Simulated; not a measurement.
# ReS2 (1T sheet): how robust is the cRPA U?, part 2 of 2

Wanted: the sensitivity and cost of U and J for ReS2 (1T sheet).

Constrained RPA on PBE, plane waves, PAW.

So far. Step 4 (Changed: accuracy high): On the Re t2g shell, screening brings the on-site interaction from 13.2 eV down to U = 3.98 eV. Step 5 (Changed: accuracy low): On the Re t2g shell, screening brings the on-site interaction from 13.2 eV down to U = 3.95 eV.

### 7. Changed: strain +1.5%

This step: constrained RPA on PBE, plane waves, PAW.

The cell differs from the one that the last finished run ended in (a 3.103 → 3.150 Å, b 3.103 → 3.150 Å).

File input.yaml:

```yaml
crystal:
  lattice:
    - [0.0, 2.2273300476, 2.2273300476]
    - [2.2273300476, -2.2273300476, 0.0]
    - [17.09949059, 17.09949059, -17.09949059]
  atoms:
    - { symbol: Re, position: [0.0, 0.0, 0.3192165679] }
    - { symbol: S, position: [0.3333333333, 0.6666666667, 0.3742460389] }
    - { symbol: S, position: [0.6666666667, 0.3333333333, 0.2641870969] }
  periodic: [true, true, false]
kpoints:
  mp_grid: { grid: [12, 12, 1] }
hamiltonian:
  xc: pbe
scf:
  occupations: { method: gaussian, width: 0.08 }
  n_extra_bands: 19
  max_iter: 150
  lower_state_search: "off"
output:
  crpa:
    kmesh: [6, 6, 1]
    target_bands: [v8, c1]
    projections:
      - { species: Re, l: d, shell: 5, orbitals: [dxz, dyz, dxy] }
      - { species: S, l: p, shell: 3 }
  local_orbitals:
    kmesh: [12, 12, 1]
    orbitals:
      - { species: Re, l: d, shell: 5, orbitals: [dxz, dyz, dxy] }
      - { species: S, l: p, shell: 3 }
    window: { bands: [v8, c1] }
    seedname: lo
```

Started as:

```
$ dft run input.yaml --threads 8 --pin off --max-ram 14745MiB --backend cpu --events-out ev --progress --plain --runs-dir out
```

Numbers of over 12 decimals in the logs are rounded to 6 here.

Output:

```text
[...]
Crystal: 3 atoms, lattice volume = 254.492 Å³
Basis set: ecut = 420 eV, 4935 PW (Γ)
Bands: 33, of which v1, the nominal top of the filled ones, is band 14 counted from 1 (13 counted from 0)
Symmetry: 12 space group operations
[...]
k-points: 19 of 144
[...]
screened: U = 3.8616 eV, U' = 2.9632 eV, J = 0.3375 eV
      screened, to within: U = 6.2e-3 eV, U' = 6.2e-3 eV, J = 6.7e-4 eV
      bare: V = 11.4198 eV, V' = 9.8708 eV, J = 0.5609 eV
    Site 2, 3P, 3 of 3 p orbitals (Wannier functions 7, 8, 9; wannier90's mr 1, 2, 3):
      screened: U = 3.8616 eV, U' = 2.9632 eV, J = 0.3375 eV
      screened, to within: U = 6.2e-3 eV, U' = 6.2e-3 eV, J = 6.7e-4 eV
      bare: V = 11.4198 eV, V' = 9.8708 eV, J = 0.5609 eV
[...]
[key lines of the parts left out:]
SCF converged after 7 iterations
Free energy (F): -12672.801629 eV
Fermi energy:    -5.063445 eV
```

Wall time 1.7 min (8 threads of Arm Neoverse V2, shared host); peak memory 2.4 GiB.

This step gave:

* U: 3.997 eV
* U prime (inter-orbital): 3.167 eV
* J: 0.3883 eV
* bare V: 13.23 eV
* bare J: 0.5386 eV
* stated bound on U: 0.006281 eV
* U over bare V: 0.3021
* electrons in the window: 15.00
* head of the constrained inverse dielectric matrix: 0.5934
* least eigenvalue of the projection's overlap: 0.3133
* target functions: 9
* bands in the sums: 30
* r.m.s. miss of the model bands: 0.001453 eV
* width of the target bands: 8.977 eV
* weight of the projected orbitals in the window: 0.9369

On the Re t2g shell, screening brings the on-site interaction from 13.2 eV down to U = 4.00 eV.

### 8. Changed: potentials

This step: constrained RPA on PBE, plane waves, norm-conserving pseudopotentials.

input.yaml, the sections that differ from step 7:

```yaml
crystal:
  lattice:
    - [0.0, 2.19441384, 2.19441384]
    - [2.19441384, -2.19441384, 0.0]
    - [17.09949059, 17.09949059, -17.09949059]
  atoms:
    - { symbol: Re, position: [0.0, 0.0, 0.3192165679] }
    - { symbol: S, position: [0.3333333333, 0.6666666667, 0.3742460389] }
    - { symbol: S, position: [0.6666666667, 0.3333333333, 0.2641870969] }
  periodic: [true, true, false]
hamiltonian:
  xc: pbe
  pseudopotentials: { kind: nc }
output:
  crpa:
    kmesh: [6, 6, 1]
    target_bands: [v8, c1]
    projections:
      - { species: Re, l: d, shell: 5, orbitals: [dxz, dyz, dxy] }
      - { species: S, l: p, shell: 3 }
# kpoints, scf: as in step 7
```

Output:

```text
[...]
Crystal: 3 atoms, lattice volume = 247.025 Å³
Basis set: ecut = 979.609905 eV, 17113 PW (Γ)
Bands: 33, of which v1, the nominal top of the filled ones, is band 14 counted from 1 (13 counted from 0)
Symmetry: 12 space group operations
[...]
k-points: 19 of 144
[...]
screened: U = 3.8604 eV, U' = 2.9669 eV, J = 0.3399 eV
      screened, to within: U = 1.1e-2 eV, U' = 1.1e-2 eV, J = 1.5e-3 eV
      bare: V = 11.4480 eV, V' = 9.9095 eV, J = 0.5658 eV
    Site 2, 3P, 3 of 3 p orbitals (Wannier functions 7, 8, 9; wannier90's mr 1, 2, 3):
      screened: U = 3.8604 eV, U' = 2.9669 eV, J = 0.3399 eV
      screened, to within: U = 1.1e-2 eV, U' = 1.1e-2 eV, J = 1.5e-3 eV
      bare: V = 11.4480 eV, V' = 9.9095 eV, J = 0.5658 eV
[...]
[key lines of the parts left out:]
SCF converged after 6 iterations
Free energy (F): -2958.374040 eV
Fermi energy:    -5.022459 eV
```

Elapsed: 5.7 min, on 8 threads; peak memory 6.7 GiB.

Numbers from this step:

```yaml
u: 3.979 eV
u_prime_inter_orbital: 3.157 eV
j: 0.3849 eV
bare_v: 13.19 eV
bare_j: 0.5360 eV
stated_bound_on_u: 0.009135 eV
u_over_bare_v: 0.3017
electrons_in_the_window: 15
head_of_the_constrained_inverse_dielectric_matrix: 0.5911
least_eigenvalue_of_the_projection_s_overlap: 0.3065
target_functions: 9
bands_in_the_sums: 30
width_of_the_target_bands: 9.334 eV
weight_of_the_projected_orbitals_in_the_window: 0.9363
```

On the Re t2g shell, screening brings the on-site interaction from 13.2 eV down to U = 3.98 eV.

### 9. Side by side

Times are wall times on 8 threads of Arm Neoverse V2, shared host, good to a factor of about two.

```tsv
run	bare V (eV)	U (eV)	J (eV)	bound on U (eV)	width (eV)	time
target window	13.19	3.982	0.386	0.0062	9.33	93 s
9×9×1 mesh	13.16	3.998	0.385	0.0060	9.33	6.2 min
accuracy high	13.19	3.983	0.386	0.0006	9.33	2.7 min
accuracy low	13.19	3.951	0.382	0.1340	9.33	45 s
strain +1.5%	13.23	3.997	0.388	0.0063	8.98	1.7 min
potentials	13.19	3.979	0.385	0.0091	9.33	5.7 min
```

### 10. Summary of results

* target window: U 3.98 eV, J 0.39 eV
* 9×9×1 mesh: U 4.00 eV, J 0.39 eV
* accuracy high: U 3.98 eV, J 0.39 eV
* accuracy low: U 3.95 eV, J 0.38 eV
* strain +1.5%: U 4.00 eV, J 0.39 eV
* potentials: U 3.98 eV, J 0.38 eV

What this shows: 9×9×1 mesh moves U by +0.02 eV at 4.0 times the time. Accuracy high moves U by +0.001 eV (within the solver's bounds, for the mean over orbitals). Accuracy low moves U by −0.03 eV (within the solver's bounds, for the mean over orbitals) at 0.49 times the time. Strain +1.5% moves U by +0.02 eV. Potentials moves U by −0.002 eV (within the solver's bounds, for the mean over orbitals) at 3.7 times the time. The printed bound covers the solver alone, not the mesh. The parent state is non-magnetic and the interaction static (zero frequency); U depends on the window and the orbitals, so it belongs to this model alone. Spin-orbit coupling, which is strong for atoms this heavy, is left out. A window that holds the anion p bands defines a model with explicit ligands; its U belongs to that model and is not the U of DFT+U.

[Paths, hosts, dates, memory and timing lines, banners, echoed tables and standing remarks are left out of the program output.]

[Logs are printed without paths, hosts, clocks, repeated set-up lines and the standing remarks that a program may print on its own settings, such as how far it seeks lower states.]

[Runs of the session that timed out or met a known fault of the program may be left out.]

[Hosts, paths, dates, database ids (printed as entryN), source tags and the programs' standing remarks are cut or masked in the printed files.]
